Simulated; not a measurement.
In doubt: masses and optical values from hybrid runs of this build are listed as unsure (in some of the runs), which bears on the screening that GW takes from such a start.

System: PtS2 (1T monolayer).

The cell holds 3 atoms: 1 Pt and 2 S. Its edges and angles: a = 3.538 Å, b = 3.538 Å, c = 28.100 Å, α = 90.0°, β = 90.0°, γ = 120.0°. Vacuum lies along c.

```xyz
3
Lattice="3.5380 0.0000 0.0000 -1.7690 3.0640 0.0000 0.0000 0.0000 28.1000" Properties=species:S:1:pos:R:3
Pt    0.0000    0.0000   14.0500
S     0.0000    2.0427   15.2649
S     1.7690    1.0213   12.8351
```

The structure was relaxed with PBEsol. The runs that relaxed it are not among those shown. Spin-orbit coupling is left out unless a run names it.

Gaps computed with an electronic-structure code without a self-energy: HSE06 2.67 eV, r2SCAN 2.05 eV and PBE0 3.34 eV.

Question: What gap should G0W0 on HSE06 give (6×6×1 mesh, 274 empty bands, screening to 54 eV, PAW set soft_1 files)?

About 3.68 eV: on its mesh the run moves the gap from 2.95 eV by +0.73 eV. Among the scalar-relativistic levels given, PBE0 is nearest (−0.34 eV). Bands and cutoff are finite, so the gap is not at the basis limit. The miss can reach some tenths of an eV and take either sign; the mesh is an error of its own. The mesh in the plane is coarse for a sheet; gap and any exciton binding can still move on denser ones. The runs have no spin polarisation. For a closed low-spin shell that is the natural state; where a d or f shell is open it is a constraint, and the gap is then not the crystal's own. With d states at the gap, one-shot GW leans hard on its start. The many-body steps are scalar-relativistic: spin-orbit coupling is not in them.

Measured cost of this study's runs, whether or not they are used above (PtS2, 3 atoms), all on 8 threads of Intel Xeon Platinum 8581C at 2.10GHz (Emerald Rapids), shared host:

| run | level | k-mesh | cutoff | empty bands | screening cutoff | frequencies | wall time |
| --- | --- | --- | --- | --- | --- | --- | --- |
| SCF and bands | HSE06 | 6×6×1 | 420 eV | – | – | – | 25 s |
| SCF and bands | r2SCAN | 9×9×1 | 500 eV | – | – | – | 2.6 s |
| G0W0 | HSE06 | 6×6×1 | 420 eV | 274 | 54 eV | contour deformation | 84 s |
| SCF and bands | PBE0 | 6×6×1 | 420 eV | – | – | – | 26 s |

[Paths, hosts, dates, memory and timing lines, banners, echoed tables and standing remarks are left out of the program output.]

[Logs are printed without paths, hosts, clocks, repeated set-up lines and the standing remarks that a program may print on its own settings, such as how far it seeks lower states.]

[Runs of the session that timed out or met a known fault of the program may be left out.]

[Cells called generated may have been cut or substituted from an entry of the Crystallography Open Database or the Materials Project.]

[Hosts, paths, dates, database ids (printed as entryN), source tags and the programs' standing remarks are cut or masked in the printed files.]
